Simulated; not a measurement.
# Transmission past a defect: AlAs wire along [110], 2 atoms a period, H-terminated, Cu and Cu in place of neighbours As and Al, part 2 of 2

Aim: how much does this defect scatter, and at which energies?

DFT PBE, plane waves, PAW; relaxation of a wire's period (the session's first sound run).

So far. Step 3 (The wire at its relaxed period): At the computed energy nearest the Fermi level there are 0 channels a spin; the gap is 3.98 eV. Step 4 (Relaxation of the scattering region): The largest force component on a free atom ends at 0.038 eV/Å, under the limit of 0.06. The first Cu ends nearest to H at 1.71 Å, H at 1.71 Å, As at 2.31 Å and Cu at 2.38 Å. 2 atoms of the wire itself, hydrogen apart, moved by over 0.45 Å, up to 0.75 Å.

### Step 5. Transmission (continued)

Projected DOS an atom over height of the atomic layer and energy from the Fermi level. Layers: Al As Al As Al As Cu H Cu H Al As Al As Al As (hydrogen named only where alone); broadened by a Gaussian of 0.15 eV, since few k-points sample the long cell.

Values in states/eV, 22 rows by 16 columns, each cell a mean:
```
 0.0  0.0  0.0  0.0  0.0  0.1  0.1  0.8  0.7  0.7  0.1  0.0  0.0  0.0  0.0  0.0
 0.0  0.0  0.0  0.0  0.0  0.0  0.0  0.3  0.2  0.2  0.0  0.0  0.0  0.0  0.0  0.0
 0.0  0.0  0.0  0.0  0.0  0.0  0.0  0.0  0.0  0.0  0.0  0.0  0.0  0.0  0.0  0.0
 0.0  0.0  0.0  0.0  0.0  0.0  0.0  0.0  0.0  0.0  0.0  0.0  0.0  0.0  0.0  0.0
 0.0  0.0  0.0  0.0  0.0  0.0  0.0  0.0  0.0  0.0  0.0  0.0  0.0  0.0  0.0  0.0
 0.0  0.0  0.0  0.0  0.0  0.0  0.0  0.0  0.0  0.0  0.0  0.0  0.0  0.0  0.0  0.0
 0.0  0.0  0.0  0.0  0.0  0.0  0.0  0.0  0.0  0.0  0.0  0.0  0.0  0.0  0.0  0.0
 0.0  0.0  0.0  0.0  0.0  0.0  0.0  0.0  0.0  0.0  0.0  0.0  0.0  0.0  0.0  0.0
 0.0  0.0  0.0  0.0  0.0  0.0  0.0  0.0  0.0  0.0  0.0  0.0  0.0  0.0  0.0  0.0
 0.0  0.0  0.0  0.0  0.0  0.0  0.0  0.0  0.0  0.0  0.0  0.0  0.0  0.0  0.0  0.0
 0.0  0.0  0.0  0.0  0.0  0.0  0.6  0.1  0.0  0.1  0.2  0.0  0.0  0.0  0.0  0.0
 0.0  0.1  0.0  0.1  0.0  0.2  2.6  0.3  0.1  0.3  0.5  0.0  0.0  0.1  0.0  0.1
 0.1  0.3  0.1  0.2  0.1  0.5  4.6  0.1  0.2  0.1  0.3  0.3  0.2  0.4  0.1  0.3
 0.4  0.4  0.2  0.3  0.3  0.3 12.3  0.1  0.3  0.0  0.3  0.7  0.8  0.5  0.5  0.4
 1.3  0.4  1.1  0.5  1.2  0.2  9.7  0.0  0.5  0.1  0.7  0.4  1.9  0.4  1.5  0.4
 1.7  0.3  1.9  0.4  1.8  0.3  3.9  0.1  0.7  0.1  0.9  0.2  1.0  0.2  1.5  0.2
 0.5  0.2  0.6  0.1  0.6  0.2  1.6  0.1  0.9  0.1  0.7  0.3  0.2  0.2  0.4  0.2
 0.2  0.3  0.2  0.2  0.1  0.1  0.4  0.1  2.0  0.1  0.3  0.2  0.1  0.2  0.2  0.2
 0.1  0.2  0.1  0.2  0.1  0.1  0.3  0.1  4.0  0.1  0.1  0.1  0.1  0.2  0.1  0.2
 0.1  0.1  0.1  0.2  0.1  0.2  0.3  0.2  7.2  0.1  0.1  0.1  0.1  0.2  0.1  0.2
 0.1  0.2  0.1  0.3  0.1  0.3  0.4  0.1  6.7  0.1  0.1  0.2  0.1  0.2  0.1  0.3
 0.1  0.5  0.1  0.5  0.1  0.8  0.6  0.1  3.9  0.1  0.1  0.3  0.1  0.3  0.1  0.3
```
Columns: height of the atomic layer (Å) from 0 to 27.4 (not evenly spaced); rows upwards: energy from the Fermi level (eV) from -3.98 to 1.47.

ELF in the ca plane at fractional y = 0.500, with atoms of Al and As and Cu within 0.2 Å of it. It is the smooth field of the valence electrons, not physical close to the nuclei.

Ten even steps from '0' (0.00) to '9' (0.93), each cell a mean:
```
00000000000000000000000000000000000000000000
00000000000000000000000000000000000000000000
00000000000000000000000000000000000000000000
00000000000000000000000000000000000000000000
00000000000000000000000000000000000000000000
10000000000000000000000000011100000000011000
11100000000000111110000001122211000001222210
11111000000001233322100012344432100013344432
21221111000023445444310235544455310245544554
41221211100145543467742477632367632577522467
22223432111377631268963699732378854798522489
12225952232489853489973699864689953799755799
12123532453389987789930279987899710489877899
11112223551048987777403126776776212046777775
00011124520203554332101012222222101012222221
00000112200101210001222221000001222221000012
00000000112222200000233321000001233321000001
00000000123443100000112210000000122110000001
00000000012221100000000000000000000000000000
00000000001110000000000000000000000000000000
00000000000000000000000000000000000000000000
00000000000000000000000000000000000000000000
00000000000000000000000000000000000000000000
00000000000000000000000000000000000000000000
```
Columns run along c (16.0 Å, from fractional 0.44 to 0.99 of the cell), rows up along a (10.0 Å). Atoms in or near the plane, at fractional coordinates: Cu at (0.50, 0.51), Al at (0.58, 0.37), As at (0.64, 0.54), Al at (0.71, 0.42), As at (0.79, 0.56), Al at (0.86, 0.42), As at (0.93, 0.56).

Electrostatic potential energy in the ca plane at fractional y = 0.500, with atoms of Al and As and Cu within 0.2 Å of it. With pseudopotentials it is smooth inside the atoms' cores, unlike the true potential.

Values in eV, 13 rows by 16 columns, each cell a mean:
```
  1   1   1   1   1   1   1   1   1   1   1   1   1   1   2   2
  1   1   1   1   1   1   1   1   1   1   1   1   1   1   1   1
  1   1   1   1   1   1   1   0   0   1   1   1   1   1   1   1
 -1   1   1   0  -1   0   0  -6 -13  -3  -3  -1   1   1   1   1
-13  -2   0  -7 -14  -4   0 -11  -3 -12 -20  -9  -2  -1   1  -1
 -6  -6  -3 -12  -2 -10  -7 -11 -13 -11 -22 -13 -18 -12   0  -5
-13 -11 -16 -11 -13 -10 -16 -12  -3  -1  -8  -6 -21 -16  -6  -7
 -3 -14 -14  -8  -2  -8 -16 -12   0   1   0  -1  -9  -8 -16 -16
  0  -7 -13  -3   0  -2  -7  -3   1   1   1   1   0  -3 -16 -15
  1   0   0   1   1   1   1   1   1   1   1   1   1   0  -5  -4
  1   2   2   1   1   1   2   2   1   1   1   1   1   1   1   1
  2   2   2   2   1   2   2   2   1   1   1   1   1   1   2   2
  1   1   1   1   1   1   1   1   1   1   1   1   1   2   2   2
```
Columns run along c (16.0 Å, from fractional 0.07 to 0.62 of the cell; values clipped at the 3rd and 97th percentile), rows up along a (10.0 Å). Atoms in or near the plane, at fractional coordinates: Al at (0.14, 0.42), As at (0.21, 0.56), Al at (0.29, 0.45), As at (0.35, 0.63), Cu at (0.43, 0.59), Cu at (0.50, 0.51), Al at (0.58, 0.37).

Valence density in the ca plane at fractional y = 0.500, with atoms of Al and As and Cu within 0.2 Å of it. It is the smooth field of the valence electrons, not physical close to the nuclei.

Values in e/Å³, 13 rows by 16 columns, each cell a mean:
```
 0  0  0  0  0  0  0  0  0  0  0  0  0  0  0  0
 0  0  0  0  0  0  0  0  0  0  0  0  0  0  0  0
 0  0  0  0  0  0  0  0  0  0  0  0  0  0  0  0
 0  0  0  0  0  0  0  0  0  0  1  0  0  0  0  0
 0  0  1  0  0  0  1  0  0  1 14  1  9  2  0  0
 0  4 12  0  0  1 14  1  0  1  3  1 17  3  4  3
 0  1  2  0  0  1  3  0  0  0  0  0  0  0 13 11
 0  0  0  0  0  0  0  0  0  0  0  0  0  0  1  1
 0  0  0  0  0  0  0  0  0  0  0  0  0  0  0  0
 0  0  0  0  0  0  0  0  0  0  0  0  0  0  0  0
 0  0  0  0  0  0  0  0  0  0  0  0  0  0  0  0
 0  0  0  0  0  0  0  0  0  0  0  0  0  0  0  0
 0  0  0  0  0  0  0  0  0  0  0  0  0  0  0  0
```
Columns run along c (16.0 Å, from fractional 0.00 to 0.54 of the cell), rows up along a (10.0 Å). Atoms in or near the plane, at fractional coordinates: Al at (0.00, 0.42), As at (0.07, 0.56), Al at (0.14, 0.42), As at (0.21, 0.56), Al at (0.29, 0.45), As at (0.35, 0.63), Cu at (0.43, 0.59), Cu at (0.50, 0.51).

The transmission at the computed energy nearest the Fermi level is 0, with 0 channels a spin open in the lead. The lead's Hamiltonian steps by 50.7 meV, which the program calls too much for a lead.

### Step 6. Summary of results

What this shows: The undoped leads have a gap, so the conductance at their level is exponentially small; the transmission in the bands is what a gate or doping would reach. Transport is coherent and elastic here: the atoms are frozen, so scattering by vibrations plays no part. With Cu and Cu in place of neighbours As and Al several atoms of the wire itself moved far in the relaxation, so the changed stretch between the held leads may scatter as well as the defect. Plain hydrogen on a compound's surface is a simple closure: it may leave surface states, and facets that end in unlike atoms put a field across the wire, both of which shrink the gap. In 1 run the program finds the step of the lead's Hamiltonian too large, so longer leads may change the transmission. A cutoff under the files' recommended one was taken to save time; its effect on T(E) was not tested here.

Measured cost of this study's runs, whether or not they are used above, all on 4 threads of Arm Neoverse V1, shared host:

| run | level | formula | atoms | k-mesh | cutoff | wall time |
| --- | --- | --- | --- | --- | --- | --- |
| cell relaxation | PBE | AlAsH4 | 6 | 1×1×20 | 420 eV | 14 s |
| SCF and transmission | PBE | AlAsH4 | 6 | 1×1×19 | 350 eV | 57 s |
| relaxation of atoms | PBE, spin-polarised | Al3CuAs3H14 | 42 | 1×1×1 | 350 eV | 4.5 min |
| SCF, transmission and DOS | PBE | Al3CuAs3H14 | 42 | 1×1×3 | 350 eV | 2.1 min |

[Logs are printed without paths, hosts, clocks, repeated set-up lines and the standing remarks that a program may print on its own settings, such as how far it seeks lower states.]

[Hosts, paths, dates, database ids (printed as entryN), source tags and the programs' standing remarks are cut or masked in the printed files.]
